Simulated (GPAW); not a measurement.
## 1T-VClI monolayer: dipole along the normal against field, fitted and tested on a withheld row

System: 1T-VClI monolayer, 1 I, 1 V and 1 Cl in the cell. Cell as run: a = 3.900, b = 3.900, c = 20.908 Å, angles 90.0, 90.0, 120.0°, 3 atoms. From the study “1T-VClI monolayer in an electric field”.

Method: GPAW, PAW setups; layer in a repeated cell with vacuum, relaxation of atoms and in-plane cell; induced dipole against applied field (GPAW 26.7.0). Settings shared by all rows: cutoff 400 eV. The levels nearest the Fermi level on the mesh lie 1.16 eV apart, so the slab is gapped there: the smearing puts the Fermi level inside the gap, and from either face the ionisation energy is the work function plus 0.59 eV. Both are Kohn-Sham levels on the mesh, and semilocal gaps are too small, so the affinity tends to come out too large and the ionisation energy too small. The relaxation of atoms and cell ran in a fully periodic cell without the dipole layer, so the atoms of this polar layer felt a small spurious field. One magnetic start was tried; another order may lie lower. The layer's cell and atoms come from the relaxation; spin-orbit coupling and temperature are left out.

Results; the value marked ? is withheld:

| field (V/Å) | dipole along the normal (e·Å) |
| --- | --- |
| -0.2 | ? |
| -0.1 | -0.0747 |
| -0.05 | -0.0581 |
| 0 | -0.0415 |
| 0.05 | -0.0249 |
| 0.1 | -0.0083 |
| 0.2 | 0.0250 |
| 0.3 | 0.0583 |

Choose a law, fit it, and give the withheld dipole along the normal (field = -0.2 V/Å).

**Law.** In a weak field the induced dipole is proportional to the field, so the points should lie on a straight line whose intercept is the permanent dipole. In symbols, p = c0 + c1 F, with dipole along the normal in e·Å.

**Fit.** Least squares on 7 rows: the means are 0.0714286 for F and -0.0177429 for the value; the sums about the means are Sxx = 0.119286 and Sxy = 0.0396614. So c1 = Sxy/Sxx = 0.332491 and c0 = -0.0177429 − c1 × 0.0714286 = -0.041492.

| field (V/Å) | computed | fit | computed − fit |
| --- | --- | --- | --- |
| -0.1 | -0.0747 | -0.07474 | 0.00004 |
| -0.05 | -0.0581 | -0.05812 | 0.00002 |
| 0 | -0.0415 | -0.04149 | -0.00001 |
| 0.05 | -0.0249 | -0.02487 | -0.00003 |
| 0.1 | -0.0083 | -0.00824 | -0.00006 |
| 0.2 | 0.0250 | 0.02501 | -0.00001 |
| 0.3 | 0.0583 | 0.05826 | 0.00004 |

The slope, 0.332 e Å²/V, is the response of the cell; times 14.40 eV Å it is a polarisability volume α of 4.79 Å³. Over the cell's area of 13.17 Å², 4πα/A = 4.57 Å, which in a slab model is d (1 − 1/ε).

**Prediction.** At field = -0.2 V/Å the law predicts -0.10799 e·Å. The computed value is -0.1079 e·Å, 0.00009 above the prediction (0.1 % of it). The row lies beyond the fitted rows, so this is an extrapolation. The miss is 2.6 times the rms residual of the fit, 0.00003.

Measured cost of this study's runs, whether or not they are used above (GPAW, whole script, PBE, spin-polarised, VICl, 3 atoms, k-mesh 9×9, cutoff 400 eV): 8 runs, 46 s to 3 min each, on 1 thread of AMD EPYC 7B13 (Zen 3), shared host.

[Hosts, paths, dates, database ids (printed as entryN), source tags and the programs' standing remarks are cut or masked in the printed files.]
